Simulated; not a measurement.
# CH3 on Ti(0001), fcc start, 2x2 cell: work function, bands and core levels, part 2 of 3

Aim: how the adsorbate changes the work function, the valence spectrum and the core levels in CH3 on Ti(0001), fcc start, 2x2 cell.

DFT, PBE, plane-wave PAW, default files, scalar-relativistic.

So far, work function, upper face (eV): step 2 (the clean face) 4.41; step 3 (relaxing the atoms) 3.65.

## (4) Bands by layer (continued)

Peaks of A(k,E) at the labelled points: for each region the eleven nearest the zero at most, each over 6 % of that point's highest, less those above the energy where the solved bands run out; weight and spread sum the levels within three half widths or 0.3 eV, so near peaks share levels. Peaks of the spectral function, the first 40 of 96 rows:

```
point  weight on  E (eV)  A (1/eV)  weight near the peak  rms spread of levels (eV)
    K      total   -6.84     1.695                 0.564                      0.025
    K      total   -1.52     4.843                 3.066                      0.131
    K      total   -1.22     10.45                 4.003                      0.066
    K      total   -0.74     5.579                 2.091                      0.085
    K      total   -0.04      9.96                 4.098                       0.09
    K        top   -6.84     1.685                 0.563                      0.025
    K        top   -4.24     0.461                 0.142                          0
    K        top   -1.52     1.468                 0.976                      0.157
    K        top   -1.24     1.908                 0.968                      0.139
    K        top    -0.8     1.039                 0.412                      0.101
    K        top   -0.06     3.643                 1.505                      0.112
    K        top    0.16     2.122                 1.668                      0.139
    K        top    0.86     0.257                 0.039                      0.016
    K     middle   -1.52     1.932                 1.011                      0.139
    K     middle    -1.2     4.406                 1.563                      0.055
    K     middle   -0.82     1.804                 0.666                      0.115
    K     middle   -0.58     1.163                 0.695                      0.135
    K     middle   -0.04     2.239                 0.732                      0.072
    K     bottom   -1.22      4.33                 1.833                      0.074
    K     bottom   -0.72     3.302                 1.013                      0.044
    K     bottom     0.1     4.909                 2.756                      0.126
    K     bottom    0.24     4.061                 2.746                      0.126
    Γ      total   -5.76     3.195                 0.981                          0
    Γ      total   -4.94     2.911                 0.888                          0
    Γ      total   -4.06     2.269                 0.678                          0
    Γ      total   -3.22     2.416                 0.716                          0
    Γ      total   -2.68     2.678                 0.804                      0.022
    Γ      total    -0.2     3.894                  1.81                      0.111
    Γ      total    0.02     4.048                 1.882                      0.127
    Γ      total    0.48     8.579                 5.899                       0.13
    Γ      total    0.74     16.59                 8.145                      0.136
    Γ        top   -6.78     0.924                 0.289                          0
    Γ        top   -5.76     0.579                 0.172                          0
    Γ        top   -4.94     1.179                 0.365                          0
    Γ        top   -4.06     0.554                 0.163                          0
    Γ        top   -3.22     0.528                 0.153                          0
    Γ        top   -2.68     0.792                 0.241                      0.032
    Γ        top   -0.18     1.018                 0.582                      0.108
    Γ        top    0.02     1.445                 0.596                      0.116
    Γ        top    0.82     4.327                  2.16                      0.139
```

The DOS has structure finer than the step of the table below, so its rows give means over 0.5 eV, whole bins alone (the curve runs from -15.7 to 0.725 eV). Peaks (eV: height): total -13.78: 6.73, -6.78: 12.8, -1.68: 21.4, -0.68: 33.5; Ti 3d -1.68: 17.9, -0.68: 29.0; Ti 4s -4.47: 2.96, -3.67: 3.80, -2.88: 6.12, -2.27: 5.47; Ti 4p* -0.68: 1.90, 0.23: 2.49; C 2p -6.78: 7.17, -4.17: 1.25.

* holds the states left over by the projection beside any projected weight of its own. Table of DOS by E, zero at the Fermi level; means over each step; values in states/eV/cell:

```
E (eV)    total    Ti 3d   Ti 4s   Ti 4p*     C 2p     H 1s     C 2s
 -14.5   5.8e-5        0       0        0        0   2.2e-5   3.0e-5
 -14.0     1.77   0.0415  0.0601  0.00782   0.0296    0.674    0.922
 -13.5     2.23   0.0525  0.0758  0.00991   0.0375    0.853     1.17
 -13.0   9.4e-5        0       0        0        0   3.6e-5   4.9e-5
 -12.5        0        0       0        0        0        0        0
 -12.0        0        0       0        0        0        0        0
 -11.5        0        0       0        0        0        0        0
 -11.0        0        0       0        0        0        0        0
 -10.5        0        0       0        0        0        0        0
 -10.0        0        0       0        0        0        0        0
  -9.5        0        0       0        0        0        0        0
  -9.0        0        0       0        0        0        0        0
  -8.5        0        0       0        0        0        0        0
  -8.0        0        0       0        0        0        0        0
  -7.5  0.00384   1.3e-4  1.7e-4   7.0e-5  0.00212  0.00135        0
  -7.0     5.55    0.209   0.188   0.0948     3.09     1.97   6.5e-5
  -6.5     2.45   0.0958  0.0693   0.0401     1.37    0.872   2.2e-5
  -6.0    0.106   4.5e-4   0.102  0.00104  0.00261   6.2e-4   8.7e-6
  -5.5    0.933  0.00642   0.879   0.0122   0.0283  0.00664   4.0e-5
  -5.0     1.66   0.0482    1.42   0.0309    0.139   0.0205  0.00126
  -4.5     3.57    0.252    2.35   0.0779    0.787   0.0787   0.0225
  -4.0     3.63    0.496    2.02   0.0844    0.903   0.0691   0.0515
  -3.5     4.34    0.716    3.13    0.125    0.314   0.0274   0.0315
  -3.0     6.07     1.89    3.81    0.177    0.148   0.0193   0.0284
  -2.5     10.5     5.88    4.21    0.254   0.0918   0.0230   0.0238
  -2.0     18.3     13.5    4.10    0.492   0.0892   0.0376   0.0236
  -1.5     18.2     15.7    1.83    0.576   0.0604   0.0207   0.0137
  -1.0     24.1     21.5    1.30     1.09   0.0852   0.0193   0.0127
  -0.5     25.1     21.6    1.91     1.42    0.110   0.0584   0.0286
   0.0     29.4     25.1    1.92     2.10   0.0834    0.139   0.0256
```

This run's widths, added to any smearing of the DOS itself: Gaussian 0.3 eV, Lorentzian 0.05 eV plus 0.08 an eV of depth. Table of intensity by binding energy, zero at the Fermi level; values in % of the maximum within 13 eV:

```
binding energy (eV)  21.2 eV  60 eV  400 eV  1486.7 eV  9251.7 eV
                 -1     1.12   1.10    1.08       1.28       1.24
                  0     51.0   53.8    50.8       51.5       30.8
                  1     82.5   81.8    82.4       81.1       40.6
                  2     51.9   50.0    54.2       73.5       91.9
                  3     12.2   11.5    13.6       36.4       80.5
                  4     12.3   10.0    6.72       20.6       49.1
                  5     4.67   3.48    2.87       12.3       31.6
                  6     5.97   3.62    1.33       3.52       8.03
                  7     27.7   15.8    3.38       3.62       4.46
                  8     2.73   1.67   0.513      0.770       1.16
                  9    0.874  0.631   0.291      0.499      0.699
                 10    0.445  0.432   0.272      0.484      0.562
                 11    0.275  0.452   0.361      0.648      0.596
                 12        -  0.768   0.712       1.28      0.959
                 13        -   2.62    2.60       4.69       3.11
                 14        -   5.11    5.12       9.24       6.00
                 15        -   1.18    1.16       2.10       1.41
```

Maxima picked by a test of local sharpness, so broad peaks and shoulders can be missing; peaks within 0.45 eV of a curve's cut are left out. Valence peaks, by row:

```
photon energy (eV)  binding energy (eV)  height (% of the maximum within 13 eV)  main shell  its share (%)
              21.2                  6.8                                   32.81        C 2p           67.2
              21.2                 4.15                                   12.73        C 2p          70.05
              21.2                 1.65                                   63.15       Ti 3d          97.23
              21.2                  0.7                                     100       Ti 3d          97.74
                60                13.75                                   5.951        C 2s          78.07
                60                  6.8                                   18.77        C 2p          77.19
                60                  4.1                                   10.18        C 2p          56.68
                60                 1.65                                    61.8       Ti 3d          97.77
                60                  0.7                                     100       Ti 3d          98.31
                60                  0.2                                   81.82       Ti 3d          98.36
               400                13.75                                   5.958        C 2s          93.25
               400                 1.65                                   64.29       Ti 3d          94.22
               400                  0.7                                     100       Ti 3d          96.41
              1487                13.75                                   10.77        C 2s          93.79
              1487                  6.8                                   4.241       Ti 4s          45.56
              1487                  1.8                                   76.09       Ti 3d          63.51
              1487                  0.7                                     100       Ti 3d          80.26
              9252                13.75                                   6.976        C 2s          84.27
              9252                 6.75                                   5.272       Ti 4s           93.4
              9252                 2.75                                   93.64       Ti 4s          98.25
              9252                 2.25                                     100       Ti 4s          96.62
              9252                 0.65                                   54.56       Ti 4s           83.4
              9252                 0.25                                   49.89       Ti 4s          85.26
```

From the Fermi level. Planar mean, electrostatic potential against z:

z (Å), planar mean, electrostatic potential (eV) and a bar from the least value:
```
      0.0        4.0 #############################
      0.5        4.1 #############################
      1.0        4.3 ##############################
      1.5        4.5 ##############################
      2.0        4.5 ##############################
      2.5        4.5 ##############################
      3.0        4.5 ##############################
      3.5        4.5 ##############################
      4.0        4.4 ##############################
      4.5        4.4 ##############################
      5.0        4.3 ##############################
      5.5        3.8 #############################
      6.0        2.5 ###########################
      6.5       -0.8 #####################
      7.0       -8.9 #######
      7.5      -12.9 
      8.0       -8.4 ########
      8.5       -0.9 #####################
      9.0       -2.8 #################
      9.5      -10.7 ####
     10.0      -12.2 #
     10.5       -5.4 #############
     11.0       -0.1 ######################
     11.5       -4.3 ###############
     12.0      -11.6 ##
     12.5      -11.3 ###
     13.0       -4.0 ###############
     13.5       -2.0 ###################
     14.0       -9.4 ######
     14.5      -12.6 #
     15.0       -7.7 #########
     15.5       -0.8 #####################
     16.0       -0.4 ######################
     16.5       -0.7 #####################
     17.0        2.4 ##########################
     17.5        3.4 ############################
     18.0        3.6 ############################
     18.5        3.6 #############################
     19.0        3.6 #############################
     19.5        3.6 #############################
     20.0        3.6 #############################
     20.5        3.6 #############################
     21.0        3.6 #############################
     21.5        3.6 #############################
     22.0        3.6 #############################
     22.5        3.6 #############################
     23.0        3.8 #############################
```

The intensity has structure finer than the step of the table below, so its rows give means over 1 eV, whole bins alone (the curve runs from -15.7 to 1.43 eV). Peaks (eV: height): C K -6.8: 99.0, -4.2: 40.2; C K, E along x -6.8: 147; C K, E along y -6.8: 147; C K, E along z -4.2: 115; Ti L-alpha -0.8: 99.4.

Shapes are the site's partial DOS without matrix elements, which overweights lines from ligand s bands. Intensity against emission energy less the core level's binding energy, zero at the Fermi level; means over each step; values in % of the unpolarised maximum:

```
emission energy less the core level's binding energy (eV)    C K  C K, E along x  C K, E along y  C K, E along z  Ti L-alpha
                                                      -15  0.397           0.260           0.260           0.670      0.0839
                                                      -14  0.956           0.338           0.338            2.19       0.150
                                                      -13  0.774           0.456           0.456            1.41       0.133
                                                      -12  0.607           0.651           0.651           0.518       0.113
                                                      -11  0.801            1.00            1.00           0.396       0.129
                                                      -10   1.31            1.75            1.75           0.437       0.159
                                                       -9   2.73            3.81            3.81           0.583       0.212
                                                       -8   9.94            14.5            14.5           0.905       0.326
                                                       -7   67.8             101             101            1.73       0.746
                                                       -6   23.8            33.0            33.0            5.48       0.744
                                                       -5   16.9            5.86            5.86            38.9        1.39
                                                       -4   32.8            2.62            2.62            93.2        3.81
                                                       -3   11.0            1.87            1.87            29.1        13.5
                                                       -2   5.53            1.72            1.72            13.2        51.3
                                                       -1   5.15            2.03            2.02            11.4        84.5
                                                        0   2.74            1.35            1.35            5.34        48.1
```

Window up to 0.7 eV. Shell moments, by row:

```
element  shell  occupied states an atom  centre of occupied part (eV)  rms width of occupied part (eV)  centre up to the window's top (eV)  rms width up to the window's top (eV)
      H     1s                   0.8034                        -8.607                            3.738                              -8.255                                  4.057
      C     2s                    1.169                        -12.55                            3.447                              -12.34                                  3.788
      C     2p                    3.663                         -5.67                             1.87                              -5.597                                  1.972
     Ti     4s                   0.8912                        -2.839                            1.613                              -2.607                                  1.762
     Ti    4p*                   0.1687                        -1.367                            1.547                              -0.715                                  1.485
     Ti     3d                    2.922                         -1.21                           0.9577                             -0.6913                                  1.096
```

The spectra weight each projected shell by its atomic cross section (Dirac–Hartree–Slater) and angular factor, for unpolarised light with the analyser at 54.7° from the beam. Broadening, on top of any smearing of the DOS itself: a Gaussian of 0.3 eV and a Lorentzian of 0.05 eV plus 0.08 times the binding energy (full widths), Fermi edge at 20 K. Each atom is damped by exp[−depth/(λ cos θ)], θ = 60° from the normal, λ from the universal curve. Curves are cut 10 eV under the photon energy, above any shell that the free atom's threshold puts out of reach, or at the lower edge of the window: 11.2 eV at 21.2 eV, 15.7 eV at 60 eV, 15.7 eV at 400 eV, 15.7 eV at 1486.7 eV and 15.7 eV at 9251.7 eV. A star in tables and legends marks shells that hold the states left over by the projection (3.1 % of the filled ones), a stand-in for orbitals that the files don't project on. Dipole terms alone, which is rough above 3 keV; no background, satellites or final-state effects.

Share of each shell in the spectrum's area (%), by photon energy:

```
 shell  21.2 eV  60 eV  400 eV  1486.7 eV  9251.7 eV
  H 1s      5.2    2.1     0.3        0.1        0.0
  C 2s      0.1    4.2     5.3        7.2        3.5
  C 2p     16.6   11.4     1.9        0.7        0.1
 Ti 4s      0.7    0.9     7.4       38.5       91.6
Ti 4p*      0.1    0.0     0.7        1.7        0.9
 Ti 3d     77.3   81.3    84.5       51.7        3.9
```

Regions along c: top from 13.3 to 20.6 Å, middle from 10.3 to 13.3 Å, bottom from 3.5 to 10.3 Å.

States with weight above 0.08 nearest the zero at K of the zone, within the window kept, -6.9 to 1.0 eV (levels that the program groups as degenerate share a row):

```
E (eV)  weight, total  weight, top  weight, middle  weight, bottom
 -0.72           0.59         0.04            0.03            0.53
 -0.70           0.43         0.05            0.03            0.35
 -0.57           0.29         0.06            0.20            0.03
 -0.06           0.58         0.55            0.01            0.01
 -0.04           0.99         0.04            0.45            0.50
 -0.04           0.95         0.48            0.19            0.28
  0.09           1.00         0.00            0.01            0.98
  0.18           0.58         0.41            0.07            0.09
  0.27           0.97         0.00            0.12            0.85
  0.33           0.20         0.17            0.01            0.01
```

States with weight above 0.08 nearest the zero at Γ of the zone, within the window kept, -6.9 to 1.0 eV (levels that the program groups as degenerate share a row):

```
E (eV)  weight, total  weight, top  weight, middle  weight, bottom
 -0.20           0.94         0.22            0.22            0.49
  0.02           0.84         0.34            0.02            0.48
  0.45           0.99         0.11            0.20            0.68
  0.49           0.84         0.17            0.33            0.35
  0.70           0.88         0.30            0.23            0.35
  0.70           0.88         0.29            0.23            0.36
  0.71           0.39         0.05            0.12            0.22
  0.71           0.40         0.05            0.12            0.23
  0.76           0.69         0.08            0.31            0.29
  0.76           0.69         0.08            0.31            0.29
```

The largest force component on a free atom is 0.013 eV/Å, so the atoms are at rest for these settings too. At the Fermi level the DOS is 32.33 states/eV a cell, and on the broadened curves Ti 3d holds 85 % of the total there.

Measured cost: 2.4 min on 8 threads of Arm Neoverse V1, shared host (SCF, states at listed k-points and DOS, PBE, Ti16H3C, 20 atoms, k-mesh 6×6×1, cutoff 420 eV).

(Continued in part 3 of 3.)

[Logs are printed without paths, hosts, clocks, repeated set-up lines and the standing remarks that a program may print on its own settings, such as how far it seeks lower states.]

[Hosts, paths, dates, database ids (printed as entryN), source tags and the programs' standing remarks are cut or masked in the printed files.]

[Maps of the electrostatic potential energy from the program leave out the sawtooth potential of an applied field or a dipole correction, so their vacuum need not be flat; work functions include it.]
